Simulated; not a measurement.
# Stack of 1T-SnSe2 under alpha-Ga2Se3 ferroelectric layer, shifted by two thirds of the diagonal in a perpendicular field, part 2 of 2

Wanted: the out-of-plane response of the stack of 1T-SnSe2 under alpha-Ga2Se3 ferroelectric layer, shifted by two thirds of the diagonal. A positive field points along +c.

Plane-wave DFT, PBE-D3(BJ), built-in PAW.

So far. Step 2 (Relaxing the slab): The lattice constant a goes from 3.855 to 3.805 Å.

## Step 3: Single point, field 0, start network

A sawtooth potential applies the field, turning back in the middle of the vacuum. With the dipole correction the typed value is the field outside the slab. The induced dipole is small, so the SCF threshold is tight.

The cell differs from the one that the last finished run ended in (c 54.581 → 30.532 Å).

The input, input.yaml:

```yaml
crystal:
  lattice:
    - [3.8052916917, 0.0, 0.0]
    - [-1.9026458458, 3.2954792738, 0.0]
    - [0.0, 0.0, 30.5320849013]
  atoms:
    - { symbol: Se, position: [0.6666666667, 0.3333333333, 0.2947718778] }
    - { symbol: Sn, position: [0.0, 0.0, 0.3473210101] }
    - { symbol: Se, position: [0.3333333333, 0.6666666667, 0.399977707] }
    - { symbol: Se, position: [0.6666666667, 0.3333333333, 0.4980288385] }
    - { symbol: Ga, position: [0.0, 0.0, 0.5353310469] }
    - { symbol: Se, position: [0.0, 0.0, 0.6122253533] }
    - { symbol: Ga, position: [0.3333333333, 0.6666666667, 0.6641627791] }
    - { symbol: Se, position: [0.6666666667, 0.3333333333, 0.7052281222] }
kpoints:
  mp_grid: { grid: [12, 12, 1] }
  band_path:
    path: [[0, 0, 0], [0.5, 0, 0], [0.33333333, 0.33333333, 0], [0, 0, 0]]
    npoints: 16
hamiltonian:
  xc: pbe
  dispersion: d3bj
scf:
  occupations: { method: fermi_dirac, width: 0.02585 }
  convergence: { dr2_threshold: 1.0e-10 }
efield:
  axis: 3
  dipole_correction: true
  ramp_position: 0.97
  ramp_width: 0.06
  amplitude: 0
output:
  dos: { projected: true, e_range: [-6, 5] }
  write_potential: true
  write_density: true
  volumetric_format: npy
  elf: true
```

The run is started by

```console
$ dft run input.yaml --threads 4 --pin off --max-ram 6144MiB --backend cpu --events-out ev --progress --plain --runs-dir out
```

Numbers of over 12 decimals in the logs are rounded to 6 here.

What it wrote:

```text
[...]
Crystal: 8 atoms, lattice volume = 382.880 Å³
Basis set: ecut = 420 eV, 7507 PW (Γ)
Bands: 72, of which v1, the nominal top of the filled ones, is band 60 counted from 1 (59 counted from 0)
Symmetry: 6 space group operations
[...]
k-points: 19 of 144 (time reversal used)
[...]
SCF iter   1: F=—  HF=-40941.523708 eV  |F-HF|=—  |Δ(HF+E_count)|=         —  Δρ=1.63e-3  dr2=2.58e-1  ethr=1.77e-3  p=0.002 e·Å  D=1.09e-3 V/Å  ΔV_dip=-0.03 eV  dr2_dipole=1.09e-1  V_vac-E_F(+/−)=5.48/5.52 eV  ⟨swp⟩=7.2  Hψ=5420  notcnv=0  defer=12
efield: sawtooth ramp at fractional position 0.9700 (set: `efield.ramp_position`, or a place that a band, a saddle search or an elastic batch's reference lends), width 0.0600; the density the first Hamiltonian is built on has a dipole p = 0.002 e·Å; the dipole correction subtracts the counter field D = 1.09e-3 V/Å, which shifts the + side's vacuum level by -0.03 eV against the − side's; the planar-averaged density in the ramp window peaks in size at 1.6e-5 e/Å³
[...]
SCF iter   2: F=—  HF=-40941.930771 eV  |F-HF|=—  |Δ(HF+E_count)|=   4.07e-1  Δρ=1.07e-2  dr2=2.11e1  ethr=2.15e-4  p=-0.162 e·Å  D=-7.68e-2 V/Å  ΔV_dip=2.34 eV  dr2_dipole=1.37e1  V_vac-E_F(+/−)=6.62/4.28 eV  ⟨swp⟩=3.3  Hψ=1987  notcnv=0  defer=99  recentre
[...]
SCF iter  16: F=-40941.484585 eV  HF=-40941.484585 eV  |F-HF|=4.37e-11  |Δ(HF+E_count)|=  1.24e-10  Δρ=4.82e-8  dr2=3.56e-11  ethr=1.00e-12  p=-0.056 e·Å  D=-2.67e-2 V/Å  ΔV_dip=0.81 eV  dr2_dipole=1.13e-11  V_vac-E_F(+/−)=5.99/5.18 eV  ⟨swp⟩=11.8  Hψ=5406  notcnv=0
SCF 1 converged in 16 iterations: F = -40941.484585 eV  dr2 = 3.56e-11
[...]
NSCF: frozen V_eff on 49 k-points
efield: sawtooth ramp at fractional position 0.9700 (kept from the solve that this one continues, or follows in the run), width 0.0600; the density the first Hamiltonian is built on has a dipole p = -0.056 e·Å; the dipole correction subtracts the counter field D = -2.67e-2 V/Å, which shifts the + side's vacuum level by +0.81 eV against the − side's; the planar-averaged density in the ramp window peaks in size at 1.4e-5 e/Å³
[...]
SCF converged after 16 iterations
Free energy (F): -40941.484585 eV
[...]
Internal energy: -40941.482481 eV  (E = F + TS)
E sigma→0 (E₀):  -40941.483533 eV
Entropy (-TS):   -0.002104 eV (-0.263 meV/atom)
Fermi energy:    1.364289 eV
Dipole field:    D = -0.026661 V/Å  (p = -0.056414 e·Å, saw-weighted, corrected)
Work function:   Φ+ = 5.9898 eV   Φ− = 5.1758 eV
Levels:          The Fermi level and band energies are counted from a zero that moves with the ramp; work functions are not
[...]
--- Band table (eV; the first three rows and the last of 19) ---
  k-point 0: bands = [... 56 lower, 0.9762, 0.9762, 1.1085, 1.1085, 2.0630, 2.8568, 3.3374, 3.7916, ... 8 higher]
  k-point 1: bands = [... 56 lower, 0.5881, 0.6722, 0.9044, 1.2696, 2.5505, 3.0963, 3.7447, 4.2257, ... 8 higher]
  k-point 2: bands = [... 56 lower, 0.2946, 0.4349, 0.5816, 1.3195, 2.8312, 3.3786, 4.0472, 4.5990, ... 8 higher]
  k-point 18: bands = [... 56 lower, -0.6838, -0.3867, -0.2264, 0.8232, 2.2656, 3.3372, 3.9159, 5.2810, ... 8 higher]
```

Run time: 80 s. Hardware: 4 threads of Intel Xeon at 2.50GHz (Skylake/Cascade Lake), shared host; peak memory 1.5 GiB; 3.9 min of CPU time.

Reading the cycles: dr2 is the Hartree energy of the density residual (eV), the measure of convergence; HF is the Harris–Foulkes estimate of the energy, which meets the free energy F at convergence.

This step gave:

```yaml
energy_at_zero_smearing: -40941.4835 eV
dipole_along_the_normal: -0.05641 e·Å
gap_along_the_path: 0.05687 eV
smallest_direct_gap_along_the_path: 0.3451 eV
step_between_the_vacuum_levels: 0.8140 eV
ionisation_energy_upper_face: 6.033 eV
electron_affinity_upper_face: 5.976 eV
ionisation_energy_lower_face: 5.219 eV
gap_the_smaller_of_path_and_mesh: 0.05687 eV
```

Running mean over a fixed 2.7 Å (it still follows the layers) of the planar mean; the ramp of the sawtooth is left out. Electron's electrostatic potential energy less the Fermi level against z:

```tsv
z (Å)	electron's electrostatic potential energy less the Fermi level (eV)
4	5.18
5	5.17
6	5.14
7	4.42
8	1.62
9	-1.73
10	-3.32
11	-3.50
12	-2.27
13	0.404
14	0.656
15	-2.25
16	-3.80
17	-1.99
18	-0.624
19	-1.80
20	-3.30
21	-2.94
22	0.158
23	3.80
24	5.80
25	5.98
26	5.99
27	5.99
```

The density of states has structure finer than the step of the table below, so its rows give means over 0.25 eV, whole bins alone (the curve runs from -6 to 1.99 eV). Peaks (eV: height): -4.150: 10.4, -3.740: 7.95, -2.800: 7.95, -1.640: 12.7, -1.090: 14.5, -0.680: 7.20, -0.600: 8.16.

Table of density of states by energy, zero at the Fermi level of the run, which the smearing sets inside the gap; means over each step:

```tsv
energy (eV)	density of states (states/eV a cell)
-5.75	0.848
-5.50	0.633
-5.25	1.16
-5.00	2.13
-4.75	2.25
-4.50	1.87
-4.25	5.15
-4.00	5.30
-3.75	5.02
-3.50	5.01
-3.25	5.59
-3.00	4.95
-2.75	5.68
-2.50	5.26
-2.25	5.95
-2.00	5.21
-1.75	6.35
-1.50	6.96
-1.25	7.40
-1.00	6.86
-0.75	3.17
-0.50	4.67
-0.25	2.98
0.00	0.528
0.25	0.720
0.50	0.933
0.75	1.36
1.00	2.49
1.25	1.87
1.50	2.36
1.75	2.34
```

Projected DOS per atom over height of the atomic layer and energy from the Fermi level. Layers: Se Sn Se Se Ga Se Ga Se from below.

Ten even steps from '0' (0.00 states/eV) to '9' (2.30 states/eV), each cell a mean:
```
00023122
11100011
22200000
12100000
11100000
00000100
00000705
10100506
60620419
90920214
60630313
31251423
31261212
32362212
42431211
32342312
21252422
11221111
22210000
11100000
00000000
00000011
```
Columns: height of the atomic layer (Å) from 9 to 21.5 (not evenly spaced); rows upwards: energy from the Fermi level (eV) from -5.96 to 1.96.

Electronic bands along the path, in eV, zero at the Fermi level of the run, which the smearing sets inside the gap:

```tsv
point	band 57	band 58	band 59	band 60	band 61	band 62	band 63	band 64
Γ	-0.39	-0.39	-0.26	-0.26	0.70	1.49	1.97	2.43
halfway	-1.33	-1.06	-0.88	-0.11	1.03	1.86	2.46	3.39
M	-1.66	-1.14	-1.05	-0.33	0.01	1.19	1.60	2.76
halfway	-1.74	-1.57	-1.40	-0.60	0.76	1.83	2.26	3.57
K	-2.05	-1.75	-1.59	-0.54	0.90	1.97	2.55	3.92
halfway	-1.37	-1.19	-0.91	-0.68	1.40	2.21	2.88	3.86
Γ	-0.39	-0.39	-0.26	-0.26	0.70	1.49	1.97	2.43
```

Electrostatic potential energy in the ca plane at fractional y = 1.000, with atoms of Sn and Ga and Se within 0.2 Å of it. With pseudopotentials it is smooth inside the atoms' cores, unlike the true potential.

Ten even steps from '0' (-19 eV) to '9' (7 eV), each cell a mean:
```
99999999999999999999841898147899999985000015
99999999999999999999862131168899999987300147
99999999999999999998876434678889999887755678
99999999999999999987778777777789999877778889
99999999999999999986678888876678998766788899
99999999999999999987778888877788998876788899
99999999999999999988877666777889999887777788
99999999999999999998874101478899999887532367
99999999999999999999850585158899999986100026
99999999999999999999741999237899999985000015
```
Columns run along c (16.0 Å, from fractional 0.06 to 0.58 of the cell; values clipped at the 3rd and 97th percentile), rows up along a (3.8 Å). Atoms in or near the plane, at fractional coordinates: Sn at (0.35, 0.00), Ga at (0.54, 0.00).

Valence density in the ca plane at fractional y = 1.000, with atoms of Sn and Ga and Se within 0.2 Å of it. It is the smooth field of the valence electrons, not physical close to the nuclei.

Ten steps, logarithmic in the rise over the least value, from '0' (0 e/Å³) to '9' (36 e/Å³), each cell a mean:
```
00000000000000000000013676310000000001278621
00000000000000000000012343210000000000123211
00000000000000000000011111110000000001111000
00000000000000000001110000011100000011110000
00000000000000000011110000011110000011100000
00000000000000000001110000011100000011100000
00000000000000000000111111111000000001110000
00000000000000000000011222110000000001111110
00000000000000000000012565210000000001246421
00000000000000000000013677410000000001389722
```
Columns run along c (16.0 Å, from fractional 0.06 to 0.58 of the cell), rows up along a (3.8 Å). Atoms in or near the plane, at fractional coordinates: Sn at (0.35, 0.00), Ga at (0.54, 0.00).

ELF in the ca plane at fractional y = 1.000, with atoms of Sn and Ga and Se within 0.2 Å of it. It is the smooth field of the valence electrons, not physical close to the nuclei.

Ten even steps from '0' (0.00) to '9' (0.73), each cell a mean:
```
00000000000000000001233000332100000022200148
00000000000000000112343323343210000134322347
00000000000000012456764333467653002467643335
00000000000000135899986323589985104788874211
00000000000000147999986312589996115899874100
00000000000000136899986323689996115899874200
00000000000000024678875333578874103678764323
00000000000000001234553333355431001345433346
00000000000000000001233101333100000123311248
00000000000000000000233000232100000012202138
```
Columns run along c (16.0 Å, from fractional 0.06 to 0.58 of the cell), rows up along a (3.8 Å). Atoms in or near the plane, at fractional coordinates: Sn at (0.35, 0.00), Ga at (0.54, 0.00).

The gap is 0.06 eV, with the valence edge 6.03 eV and the conduction edge 5.98 eV under the upper vacuum level.

## Step 4: Single point, field 0.1 V/Å

Edit input.yaml of step 3 so:

```diff
@@ -28,7 +28,6 @@
   dipole_correction: true
-  ramp_position: 0.97
-  ramp_width: 0.06
-  amplitude: 0
+  ramp_position: 0.964
+  ramp_width: 0.0721
+  amplitude: 0.1
 output:
-  dos: { projected: true, e_range: [-6, 5] }
   write_potential: true
@@ -36,2 +35 @@
   volumetric_format: npy
-  elf: true
```

What it wrote:

```text
[...]
Crystal: 8 atoms, lattice volume = 382.880 Å³
Basis set: ecut = 420 eV, 7507 PW (Γ)
Bands: 72, of which v1, the nominal top of the filled ones, is band 60 counted from 1 (59 counted from 0)
Symmetry: 6 space group operations
[...]
k-points: 19 of 144 (time reversal used)
[...]
k-point 0: bands = [... 56 lower, 0.9871, 0.9871, 1.1160, 1.1160, 2.0553, 2.8534, 3.3528, 3.7786, ... 8 higher]
  k-point 1: bands = [... 56 lower, 0.5750, 0.6816, 0.9131, 1.2782, 2.5400, 3.0965, 3.7585, 4.2118, ... 8 higher]
  k-point 2: bands = [... 56 lower, 0.2952, 0.4506, 0.5681, 1.3281, 2.8177, 3.3845, 4.0561, 4.5798, ... 8 higher]
  k-point 18: bands = [... 56 lower, -0.6724, -0.3999, -0.2423, 0.8391, 2.2509, 3.3467, 3.9205, 5.2770, ... 8 higher]
[key lines of the parts left out:]
SCF converged after 18 iterations
Free energy (F): -40941.483950 eV
Fermi energy:    1.363725 eV
Dipole field:    D = 0.020674 V/Å  (p = 0.043744 e·Å, saw-weighted, corrected)
```

Run time: 81 s. Hardware: 4 threads; peak memory 1.3 GiB; 4.2 min of CPU time.

The dipole is 0.0437 e·Å, 0.100 e·Å from its value without field, and the gap 0.034 eV.

## Step 5: Atoms held, field -0.1 V/Å

Edit input.yaml of step 4 so:

```diff
@@ -30,3 +30,3 @@
   ramp_width: 0.0721
-  amplitude: 0.1
+  amplitude: -0.1
 output:
```

What it wrote:

```text
[...]
Crystal: 8 atoms, lattice volume = 382.880 Å³
Basis set: ecut = 420 eV, 7507 PW (Γ)
Bands: 72, of which v1, the nominal top of the filled ones, is band 60 counted from 1 (59 counted from 0)
Symmetry: 6 space group operations
[...]
k-points: 19 of 144 (time reversal used)
[...]
k-point 0: bands = [... 56 lower, 0.9619, 0.9619, 1.0985, 1.0985, 2.0699, 2.8597, 3.3195, 3.8060, ... 8 higher]
  k-point 1: bands = [... 56 lower, 0.6021, 0.6604, 0.8931, 1.2583, 2.5606, 3.0957, 3.7282, 4.2409, ... 8 higher]
  k-point 2: bands = [... 56 lower, 0.2931, 0.4164, 0.5966, 1.3081, 2.8456, 3.3710, 4.0359, 4.6180, ... 8 higher]
  k-point 18: bands = [... 56 lower, -0.6978, -0.3722, -0.2093, 0.8047, 2.2816, 3.3252, 3.9096, 5.2837, ... 8 higher]
[key lines of the parts left out:]
SCF converged after 19 iterations
Free energy (F): -40941.495222 eV
Fermi energy:    1.364594 eV
Dipole field:    D = -0.073846 V/Å  (p = -0.156252 e·Å, saw-weighted, corrected)
```

The job ended after 87 s (4 threads; peak memory 1.3 GiB; 4.4 min of CPU time).

The dipole is -0.156 e·Å, -0.0998 e·Å from its value without field, and the gap 0.084 eV.

## Step 6: Response, atoms held

This step: plane-wave DFT, PBE-D3(BJ), built-in PAW; response to a field along the normal, atoms held.

The dipoles give the slope, and the difference of two potentials shows where the field is screened.

This step gave:

* equivalent conductor thickness p/(ε₀AE): 14.43 Å
* distance between the outer atoms: 12.53 Å

Dipole of the cell against applied field:

```tsv
applied field (V/Å)	dipole of the cell (e·Å)
-0.1000	-0.156
0.0000	-0.0564
0.1000	0.0437
```

Local field over the applied field, running mean. From the potentials at -0.1 and 0.1 V/Å; running mean over 2.8 Å. The local field over applied field by z:

z (Å), local field over applied field and a bar:
```
        5      0.995 ##############################
        6      0.959 #############################
        7      0.787 ########################
        8      0.472 ##############
        9      0.172 #####
       10      0.043 #
       11      0.024 #
       12      0.027 #
       13      0.039 #
       14      0.046 #
       15      0.032 #
       16      0.014 
       17      0.000 
       18      0.002 
       19      0.028 #
       20      0.036 #
       21      0.091 ###
       22      0.300 #########
       23      0.631 ###################
       24      0.892 ###########################
       25      0.984 ##############################
       26      0.998 ##############################
```

Electrons, planar mean, per unit field. The induced electron density by z:

```tsv
z (Å)	induced electron density (e/Å³ per V/Å)
4.5	5.1e-6
5.0	1.7e-5
5.5	5.3e-5
6.0	1.6e-4
6.5	4.4e-4
7.0	0.00113
7.5	0.00243
8.0	0.00344
8.5	0.00206
9.0	0.00103
9.5	3.9e-4
10.0	-5.6e-4
10.5	-3.2e-4
11.0	5.0e-4
11.5	2.9e-4
12.0	-1.1e-4
12.5	-9.3e-5
13.0	-4.6e-4
13.5	-2.6e-4
14.0	2.1e-4
14.5	3.7e-4
15.0	2.4e-4
15.5	6.8e-5
16.0	-1.1e-4
16.5	-1.7e-4
17.0	2.8e-4
17.5	2.8e-4
18.0	1.1e-5
18.5	-1.9e-4
19.0	-6.6e-4
19.5	-6.9e-4
20.0	6.3e-4
20.5	9.6e-4
21.0	-4.8e-4
21.5	-0.00130
22.0	-0.00183
22.5	-0.00328
23.0	-0.00252
23.5	-0.00121
24.0	-4.8e-4
24.5	-1.8e-4
25.0	-5.9e-5
25.5	-1.9e-5
26.0	-5.5e-6
```

The smaller of the gaps on the path and on the k-mesh, counted as 0 under 0.03 eV. Gap against applied field:

```tsv
applied field (V/Å)	gap (eV)
-0.1000	0.0836
0.0000	0.0569
0.1000	0.0342
```

By hand: between -0.1 and 0.1 V/Å the dipole changes by 0.2000 e·Å, a slope of 1.0000 e·Å²/V. A perfect conductor of thickness t has p = ε₀AEt, so t = 180.95 × 1.0000 / 12.540 = 14.43 Å (e/ε₀ = 180.95 V·Å, A in Å²).

The induced dipole is that of a conductor 14.43 Å thick.

## Step 7: Outcome

```json
{
 "gap without field": "0.0569 eV",
 "ionisation energy, upper face": "6.03 eV",
 "electron affinity, upper face": "5.98 eV",
 "step between the vacuum levels": "0.814 eV",
 "equivalent conductor thickness, atoms held": "14.4 Å"
}
```

What this shows: The induced dipole equals that of a perfect conductor 14.43 Å thick, while the outer atoms lie 12.53 Å apart; an out-of-plane ε follows only once a thickness t is chosen, by 1 − 1/ε = 14.43 Å / t. The two faces differ: the vacuum level above lies 0.81 eV higher than the one below. The gap goes from 0.06 eV to 0.08 eV at -0.1 V/Å. Semilocal functionals give gaps that are too small, and excitons are not included. Spin-orbit coupling is left out, which matters for the bands of elements this heavy.

[Logs are printed without paths, hosts, clocks, repeated set-up lines and the standing remarks that a program may print on its own settings, such as how far it seeks lower states.]

[Hosts, paths, dates, database ids (printed as entryN), source tags and the programs' standing remarks are cut or masked in the printed files.]

[Maps of the electrostatic potential energy from the program leave out the sawtooth potential of an applied field or a dipole correction, so their vacuum need not be flat; planar profiles and work functions include it.]

[The density of states shown here was stored with 400 of the rows of the run's finer table, so its peaks can read low, often by over a quarter, or be missed, and its means over a window can be off by a tenth or more.]
